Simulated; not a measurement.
# CdF2 (model cell, started as CdI2 type): from the cell to its phonons

Wanted: phonon frequencies of CdF2 (model cell, started as CdI2 type) and what follows from them.

Calculated with an electronic-structure code; DFT LDA, scalar-relativistic, plane waves, PAW.

The structure was built from a prototype and need not be the compound's stable phase.

### Step 1. The starting structure

It takes space group P-3m1 (No. 164, trigonal). The conventional cell has a = 3.454 Å, b = 3.454 Å, c = 3.904 Å, α = 90.00°, β = 90.00°, γ = 120.00°. Nearest to Cd lie 6 F at 2.21 Å. F has 3 Cd at 2.21 Å nearest. Farther neighbours and most contacts between anions are not listed.

### Step 2. Phonons on a q mesh

Stability and thermal properties need the whole zone. Linear response on a 2×2×2 q mesh gives force constants as far as a supercell of that size would, and the tensors from the zone-centre run are typed in so that the long-range dipole term is interpolated apart.

Input file input.yaml:

```yaml
crystal:
  lattice:
    - [3.4541893859, 0.0, 0.0]
    - [-1.7270946929, 2.9914157577, 0.0]
    - [0.0, 0.0, 3.9035812096]
  atoms:
    - { symbol: Cd, position: [0.0, 0.0, 0.0] }
    - { symbol: F, position: [0.3333333333, 0.6666666667, 0.246741678] }
    - { symbol: F, position: [0.6666666667, 0.3333333333, 0.753258322] }
kpoints:
  mp_grid: { grid: [10, 10, 8] }
hamiltonian:
  xc: lda
scf:
  occupations: { method: fixed }
output:
  eigenvalues: true
phonons:
  method: dfpt
  qmesh: [2, 2, 2]
  temperatures: { t_max: 1000, t_step: 50 }
  qpath:
    path:
      - [[0.0, 0.0, 0.0], [0.5, 0.0, 0.0], [0.33333333, 0.33333333, 0.0], [0.0, 0.0, 0.0], [0.0, 0.0, 0.5], [0.5, 0.0, 0.5], [0.33333333, 0.33333333, 0.5], [0.0, 0.0, 0.5]]
      - [[0.5, 0.0, 0.5], [0.5, 0.0, 0.0]]
      - [[0.33333333, 0.33333333, 0.5], [0.33333333, 0.33333333, 0.0]]
    npoints: 10
  non_analytic_term:
    high_frequency_dielectric_tensor: [[2.9854, 0.0, 0.0], [0.0, 2.9854, 0.0], [0.0, 0.0, 2.5026]]
    born_effective_charges:
      - { species: Cd, tensor: [[2.5739, 0.0, 0.0], [0.0, 2.5739, 0.0], [0.0, 0.0, 1.7436]] }
      - { species: F, tensor: [[-1.287, 0.0, 0.0], [0.0, -1.287, 0.0], [0.0, 0.0, -0.8718]] }
      - { species: F, tensor: [[-1.287, 0.0, 0.0], [0.0, -1.287, 0.0], [0.0, 0.0, -0.8718]] }
    source: "zone-centre run at this cell"
```

Run with:

```console
$ dft run input.yaml --threads 4 --pin off --max-ram 7168MiB --backend cpu --events-out ev --progress --plain --runs-dir out
```

Numbers of over 12 decimals in the logs are rounded to 6 here.

What it wrote:

```text
Warning: phonons: the dynamical matrix that this run interpolates holds no multipole term above the dipole-dipole one, and a site of this crystal is no centre of inversion, so its interpolated transverse optical and acoustic branches and sound speeds can stay off near Gamma, and the density of states and the thermodynamics with them. What a run solves at a wave vector of phonons.qpoints, Gamma apart, where the deck admits one, is free of this, and under fd what a larger phonons.supercell samples
Engine: dft, aarch64-unknown-linux-gnu
Pseudopotentials: kind: paw
Pseudopotential: Cd, paw, valence charge 20, recommended cutoff 420 eV (normal), Cd.paw
Pseudopotential: F, paw, valence charge 7, recommended cutoff 420 eV (normal), F.paw
Functional definition: SPW92
  exchange = slater_x
  correlation = pw_c
Crystal: 3 atoms, lattice volume = 40.335 Å³
Basis set: ecut = 420 eV, 781 PW (Γ), exchange–correlation on 48×48×54 points (8 copies of the dense FFT grid, shifted against one another)
Bands: 21, of which v1, the nominal top of the filled ones, is band 17 counted from 1 (16 counted from 0)
Symmetry: 12 space group operations
k-points: 94 of 800
Non-local potential: Cd, projectors of the file, l = 0: 3, l = 1: 2, l = 2: 2, l = 3: 1
Non-local potential: F, projectors of the file, l = 0: 2, l = 1: 2, l = 2: 1
PAW form: soft (Blöchl's): semilocal exchange-correlation on the pseudo side does not see the compensation charge
PAW frozen core: Cd, regenerated for the run's functional, and the local potential with it (the file was generated under x = pbe(κ = 0.804, μ = 0.219515), c = pbe(β = 0.066725))
PAW frozen core: F, regenerated for the run's functional, and the local potential with it (the file was generated under x = pbe(κ = 0.804, μ = 0.219515), c = pbe(β = 0.066725))
PAW one-centre angular grid: Cd, 590 points (default); XC on 64 Gauss nodes
PAW one-centre angular grid: F, 110 points (default); XC on 64 Gauss nodes
Initial density: superposition of atomic densities (neutral atoms: chi_scale 0, normalization atom), corrected by the library's trained network
Initial wavefunctions: pseudopotential atomic-orbital guess
Functional: x = slater, c = lda
SCF iter   1: F=—  HF=-9706.000116 eV  |F-HF|=—  |Δ(HF+E_count)|=         —  Δρ=2.26e-2  dr2=1.50e-1  ethr=1.77e-3  ⟨swp⟩=4.5  Hψ=7070  notcnv=0  defer=185
preconditioner: auto → Resta (q_TF=auto, 2.652 Å⁻¹)  ε∞=4.4  [insulator: Δε(μ)=2.559 eV  Ē_g=16.101 eV  n_scr=20 (ndim 8)  ℏωp=29.8 eV  f_vac=0.157  ε∞_Penn≈4.4]
SCF iter   2: F=—  HF=-9705.957431 eV  |F-HF|=—  |Δ(HF+E_count)|=   4.27e-2  Δρ=5.54e-3  dr2=5.30e-3  ethr=4.41e-4  ⟨swp⟩=2.6  Hψ=3839  notcnv=0  defer=187
SCF iter   3: F=—  HF=-9705.956057 eV  |F-HF|=—  |Δ(HF+E_count)|=   1.37e-3  Δρ=2.39e-3  dr2=1.48e-3  ethr=1.56e-5  ⟨swp⟩=2.5  Hψ=3178  notcnv=0  defer=188
SCF iter   4: F=—  HF=-9705.955656 eV  |F-HF|=—  |Δ(HF+E_count)|=   4.02e-4  Δρ=5.55e-4  dr2=9.03e-5  ethr=4.35e-6  ⟨swp⟩=1.0  Hψ=1974  notcnv=0  defer=46
SCF iter   5: F=—  HF=-9705.955652 eV  |F-HF|=—  |Δ(HF+E_count)|=   3.76e-6  Δρ=1.44e-4  dr2=6.08e-6  ethr=2.65e-7  ⟨swp⟩=2.2  Hψ=2541  notcnv=0
SCF iter   6: F=—  HF=-9705.955656 eV  |F-HF|=—  |Δ(HF+E_count)|=   3.67e-6  Δρ=1.85e-5  dr2=8.98e-8  ethr=1.79e-8  ⟨swp⟩=2.3  Hψ=3025  notcnv=0
SCF iter   7: F=—  HF=-9705.955666 eV  |F-HF|=—  |Δ(HF+E_count)|=   1.01e-5  Δρ=2.47e-6  dr2=3.00e-9  ethr=2.64e-10  ⟨swp⟩=2.2  Hψ=3150  notcnv=0
SCF iter   8: F=—  HF=-9705.955666 eV  |F-HF|=—  |Δ(HF+E_count)|=  6.17e-10  Δρ=6.56e-7  dr2=1.97e-10  ethr=8.81e-12  ⟨swp⟩=2.6  Hψ=3233  notcnv=0
SCF iter   9: F=-9705.955666 eV  HF=-9705.955666 eV  |F-HF|=3.64e-12  |Δ(HF+E_count)|=  7.28e-12  Δρ=1.13e-7  dr2=4.66e-12  ethr=1.00e-12  ⟨swp⟩=4.0  Hψ=9801  notcnv=0
SCF 1 converged in 9 iterations: F = -9705.955666 eV  dr2 = 4.66e-12
  greatest PAW one-centre occupation: 1.000 electrons in one spin orbital (limit 2), on the Cd atom at site 0 (counted from 0), in its partial waves of l = 0
NSCF: frozen V_eff on 94 k-points
NSCF: frozen V_eff on 227 k-points
DFPT response loops at q = (0, 0, 0) (fractional): preconditioner auto → none (the input reference at scf.mixing.eps_inf says where Resta's filter doesn't serve); β = 0.50; Broyden in place of MSR1
NSCF: frozen V_eff on 454 k-points
DFPT response loops at q = (0, 0, -0.5) (fractional): preconditioner auto → Resta (q_TF=auto, 2.652 Å⁻¹)  ε∞=4.6 (no band partly filled); β = 1.00, the filter's whole step (`scf.mixing.beta` (0.50) is not read by the response loops at its default; to damp them type it under 1.00, their step now; it binds the ground state too); Broyden in place of MSR1
NSCF: frozen V_eff on 454 k-points
DFPT response loops at q = (0, -0.5, 0) (fractional): mixed as the last ones told, above
NSCF: frozen V_eff on 454 k-points
DFPT response loops at q = (0, -0.5, -0.5) (fractional): mixed as the last ones told, above
SCF converged after 9 iterations
Free energy (F): -9705.955666 eV
Harris-Foulkes:  -9705.955666 eV  (|F-HF|=3.64e-12)
Internal energy: -9705.955666 eV  (E = F + TS)
E sigma→0 (E₀):  -9705.955666 eV
Fermi energy:    5.688802 eV
--- Per-component energies (eV) ---
  E_band       = -511.048370
  E_kinetic    = 915.452981
  E_local      = -4443.857189  (includes V_loc(G=0)·N_el)
  E_nonlocal   = 195.872498
  E_hartree    = 1961.501398
  E_xc         = -330.020938
  E_vxc        = -421.392331  (∫ρ·V_xc dr)
  E_paw        = -4325.315742  (= ΣΔE_a)
  E_vpaw       = -680.131208  (= ΣTr[D̂ρ^β])
  E_aug_tail   = 0.004007  (compensation charges beyond the density's cutoff)
  E_ewald      = -3680.585753
  E_core_change = 0.993072  (= ΣΔE_core)
  E_smearing   = -0.000000  (= −TS)
  E_closure    = 0.000000  (closes the sum)
  Σ components = -9705.955666   (vs F -9705.955666, Δ=0.00e0)
--- Band table (eV; the first three rows and the last of 94) ---
  k-point 0: bands = [... 13 lower, 4.0821, 4.9820, 5.4405, 5.4405, 8.4840, 15.3605, 20.4008, 20.4008]
  k-point 1: bands = [... 13 lower, 4.0442, 4.7692, 5.4810, 5.4810, 8.7903, 15.0398, 20.4589, 20.4589]
  k-point 2: bands = [... 13 lower, 3.9595, 4.3206, 5.5726, 5.5726, 9.5335, 14.2067, 20.6164, 20.6164]
  k-point 93: bands = [... 13 lower, 3.1645, 3.4461, 5.3976, 5.5492, 14.0067, 14.8836, 17.2660, 18.1389]
--- Phonons (Γ-DFPT): 4 representative perturbations + reference (Σ response iterations 16) ---
  ASR residual: 4.097e-5 → 0.000e0 eV/Å²; symmetrization residual: 1.289e-6 eV/Å²
  ASR residual per site (eV/Å²): 3.22e-5 4.10e-5 4.10e-5
  Γ frequencies (cm⁻¹): 0.00 0.00 0.00 220.90 275.67 275.67 291.06 291.06 321.67
--- Phonons (arbitrary-q DFPT): 4 irreducible q on the 2×2×2 mesh ---
  q = [0.0000, 0.0000, 0.0000] (star 1, of the zone-centre solve; hermiticity 2.91e-7, symmetrization 2.73e-10): -0.00 -0.00 0.00 220.90 275.67 275.67 291.06 291.06 321.67
  q = [0.0000, 0.0000, -0.5000] (star 1, 4 solved perturbations in 642 linear systems a pass and spin channel, the states on 227 of 800 k-point pairs; hermiticity 8.84e-7, symmetrization 2.86e-9): 35.23 35.23 56.88 256.29 256.29 304.67 304.67 307.16 330.43
  q = [0.0000, -0.5000, 0.0000] (star 3, 6 solved perturbations on 227 of 800 k-point pairs; hermiticity 6.76e-6, symmetrization 2.13e-6): -15.30 100.22 164.34 211.65 235.23 305.13 329.38 351.79 394.83
  q = [0.0000, -0.5000, -0.5000] (star 3, 6 solved perturbations on 227 of 800 k-point pairs; hermiticity 5.22e-6, symmetrization 2.58e-6): 56.32 85.72 161.53 237.37 243.45 252.38 337.53 354.20 386.86
  sum rule: each row above includes the acoustic sum rule's correction from the zone centre's row sums; it moved no ω² by more than (0.77 cm⁻¹)²
  mesh force constants: q→R imaginary residual 1.87e-17; ASR residual 4.097e-5 → 0.000e0 eV/Å²; symmetrization residual 8.882e-15 eV/Å²
  interpolated dispersion: 94 rows × 9 modes
  density of states and harmonic sums: on the 22×22×16 q-mesh, interpolated from the force constants of a 2×2×2 supercell (with the dipole–dipole term of supplied tensors)
  largest difference from the sums on the solved wave vectors: F 1.07e-1 eV, S 1.47e-4 and C_V 3.92e-5 eV/K
  zero-point energy: 0.127999 eV/cell   skipped modes (ω ≤ 0): 201, of them read as no rigid motion or as one in doubt: 198 (2.925e-1 modes/cell left out, lowest -70.30 cm⁻¹)   left out of the sums: 3.25e-2 of the cell's modes: C_V's classical limit lies that fraction below 3 k_B per atom; for a crystal, a wire or a layer, F and S can be off by more, and a phonons.interpolated_qmesh denser along its periods is the remedy for the sampling
```

Run time: 76 s. Hardware: 4 threads of Arm Neoverse V2, shared host; peak memory 0.73 GiB; 4.9 min of CPU time.

This step gave:

```yaml
gap_on_the_k_mesh: 2.795 eV
volume_per_atom: 13.45 Å³
sum_rule_residual_before_enforcement: 4.10e-5 eV/Å²
lowest_frequency_on_the_path: -70.76 cm⁻¹
point_group: -3m
highest_frequency_on_the_path_or_at_a_solved_wavevector: 424.3 cm⁻¹
highest_optical_mode_at_the_zone_centre_no_lo_to_term: 321.7 cm⁻¹
lowest_optical_zone_centre_mode: 220.9 cm⁻¹
lowest_mode_on_the_q_mesh_acoustic_modes_at_gamma_apart: -15.3 cm⁻¹
```

Frequencies (cm⁻¹) solved at each irreducible wavevector; negative means imaginary. Frequencies by wavevector, by row:

```
q in reciprocal lattice units  star  mode 1  mode 2  mode 3  mode 4  mode 5  mode 6  mode 7  mode 8  mode 9
                        0 0 0     1       0       0       0   220.9   275.7   275.7   291.1   291.1   321.7
                     0 0 -0.5     1    35.2    35.2    56.9   256.3   256.3   304.7   304.7   307.2   330.4
                     0 -0.5 0     3   -15.3   100.2   164.3   211.7   235.2   305.1   329.4   351.8   394.8
                  0 -0.5 -0.5     3    56.3    85.7   161.5   237.4   243.4   252.4   337.5   354.2   386.9
```

Interpolated from a 2×2×2 q mesh, rough between the solved points, with the LO-TO term (at Γ the limit along the path; where Γ stands inside the path, tables give the limit on arrival). Phonon branches along the path, in cm⁻¹:

```
    point  branch 1  branch 2  branch 3  branch 4  branch 5  branch 6  branch 7  branch 8  branch 9
        Γ         0         0         0       221       276       276       291       322       424
  halfway        12        66       124       223       237       295       319       330       413
        M       -15       100       164       212       235       305       329       352       395
  halfway       -55       118       159       232       245       294       330       349       392
        K       -71       144       144       250       269       269       338       338       390
  halfway       -32        85       133       222       251       284       318       339       408
        Γ         0         0         0       221       276       276       291       322       424
  halfway        24        24        40       264       264       300       300       311       328
        A        35        35        57       256       256       305       305       307       330
  halfway        50        66       119       247       247       275       324       332       370
        L        56        86       162       237       243       252       338       354       387
  halfway        54       116       160       229       232       266       347       354       379
        H        52       151       151       222       222       274       360       361       361
  halfway        49        88       124       238       250       276       312       360       364
        A        35        35        57       256       256       305       305       307       330
jump to L        56        86       162       237       243       252       338       354       387
  halfway        38        92       163       227       230       286       339       345       393
        M       -15       100       164       212       235       305       329       352       395
jump to H        52       151       151       222       222       274       360       361       361
  halfway       -34       146       146       244       244       261       352       352       376
        K       -71       144       144       250       269       269       338       338       390
```

The phonon branches as a text plot (rows in cm⁻¹):

```
    414 |*****          *****
    393 |     **********                ***           ******   **
    373 |                            ***   ** ****          ***
    352 |     ****** ***            *  ********* ***  **********
    331 |*  *********** ** ****************     *  *********    *
    311 | ********     ****  ********            ** **    **
    290 |* ***    *   **** *****   **             ****  **
    270 |**        ***    *******    ***   *******     *    *** *
    249 |  *     **********      **********      ******       ***
    228 |**********   *******            *********    ********
    208 |     ***                                         **
    187 |
    166 |     *****                     *****         ******
    146 |    *     *****               *     ****           *****
    125 |   *     ** *  *            **    **  ***
    105 |      ***    ** *                *       *      ***
     84 |  * **         * *         *  ***       * *  ***
     63 | * *            *       *** *******      *****
     43 |  *              **   ********     ********** **   *
     22 |** *              *  ***                        *
      1 |*** *             ***                            *  *
    -19 |     ***        **                                *
    -40 |        *     **                                     *
    -60 |         *****                                        **
         Γ      M   K       Γ     A      L   H      A|L   M|H   K
```

Tetrahedra on a 22×22×16 mesh, mean over bins of 5 cm-1. Interpolated from a 2×2×2 q mesh, rough between the solved points. Phonon density of states against wavenumber; read off at these points:

wavenumber (cm⁻¹), phonon density of states (1/cm⁻¹/cell) and a bar:
```
      -72     0.0000 
      -58     0.0032 #
      -48     0.0043 ##
      -32     0.0052 ##
      -18     0.0047 ##
       -8     0.0042 ##
        8     0.0058 ###
       22     0.0094 ####
       32     0.0147 #######
       48     0.0350 ################
       62     0.0086 ####
       72     0.0108 #####
       88     0.0184 ########
      102     0.0184 ########
      112     0.0152 #######
      128     0.0143 ######
      142     0.0146 ######
      152     0.0381 #################
      168     0.0000 
      182     0.0000 
      198     0.0000 
      208     0.0000 
      222     0.0440 ####################
      228     0.0675 ##############################
      238     0.0503 ######################
      248     0.0439 ####################
      262     0.0303 #############
      278     0.0240 ###########
      288     0.0240 ###########
      302     0.0172 ########
      318     0.0323 ##############
      328     0.0415 ##################
      342     0.0394 ##################
      348     0.0560 #########################
      358     0.0244 ###########
      368     0.0099 ####
      382     0.0253 ###########
      392     0.0307 ##############
      398     0.0202 #########
      408     0.0087 ####
      422     0.0003
```

The partial phonon density of states has structure finer than the step of the table below, so its rows give means over 20 cm⁻¹, whole bins alone (the curve runs from -80.1 to 446 cm⁻¹). Peaks (cm⁻¹: height): Cd -23.8: 0.0052, 49.0: 0.0268, 95.4: 0.0173, 155.0: 0.0254, 347.1: 0.0054; F 155.0: 0.00937, 227.9: 0.0552, 350.4: 0.0449, 390.2: 0.0276.

Phonopy on the run's constants, 19x19x15 mesh, Gaussian sigma 3.8 cm-1. Interpolated from a 2×2×2 q mesh, rough between the solved points. The partial phonon density of states by wavenumber; means over each step; values in 1/cm⁻¹/cell:

```
wavenumber (cm⁻¹)       Cd        F
              -60  0.00240   4.0e-4
              -40  0.00426   6.7e-4
              -20  0.00459   7.4e-4
                0  0.00283   5.5e-4
               20  0.00773  0.00169
               40   0.0182  0.00405
               60   0.0129  0.00297
               80   0.0114  0.00258
              100   0.0152  0.00309
              120   0.0120  0.00285
              140   0.0127  0.00416
              160   0.0158  0.00598
              180   1.3e-4   5.5e-5
              200   2.0e-6   1.5e-4
              220  0.00187   0.0271
              240  0.00450   0.0449
              260  0.00429   0.0309
              280  0.00283   0.0212
              300  0.00253   0.0158
              320  0.00340   0.0293
              340  0.00487   0.0381
              360  0.00245   0.0232
              380  0.00109   0.0213
              400  0.00148   0.0163
              420   4.8e-4  0.00203
```

Symmetry leaves 4 wavevectors to solve. The lowest mode among them, the acoustic zeros apart, lies at q = (0, -0.5, 0) and is imaginary, 15.3i cm⁻¹, so the energy falls along it. Between them the interpolated path dips to 71i cm⁻¹.

### Step 3. What came out

| Property | Result |
| --- | --- |
| space group (within 0.01 Å) | P-3m1 |
| volume per atom | 13.4 Å³ |
| gap on the k-mesh | 2.80 eV |
| highest optical mode at the zone centre (no LO-TO term) | 322 cm⁻¹ |
| lowest optical zone-centre mode | 221 cm⁻¹ |
| lowest mode on the q mesh (acoustic modes at Γ apart) | -15.3 cm⁻¹ |
| highest frequency on the path or at a solved wavevector | 424 cm⁻¹ |
| imaginary modes on the 2×2×2 q mesh | yes |

What this shows: Modes are clearly imaginary (beyond 10i cm⁻¹) at 1 of the 4 irreducible wavevectors, most at q = (0, -0.5, 0) (15.3i cm⁻¹), so this structure is not a minimum of the energy. Without the field, the optical modes at Γ span 221 to 322 cm⁻¹. The q mesh stands for a supercell only 6.9 Å across, so branches between the solved wavevectors are rough. The program warns that the interpolation holds no quadrupole term, so branches close to Γ can be off in this crystal. The starting cell was built on a prototype and not taken from a measurement, so the phase need not exist. These are harmonic frequencies at zero temperature: anharmonic shifts, linewidths and thermal expansion are left out.

[Logs are printed without paths, hosts, clocks, repeated set-up lines and the standing remarks that a program may print on its own settings, such as how far it seeks lower states.]

[Hosts, paths, dates, database ids (printed as entryN), source tags and the programs' standing remarks are cut or masked in the printed files.]
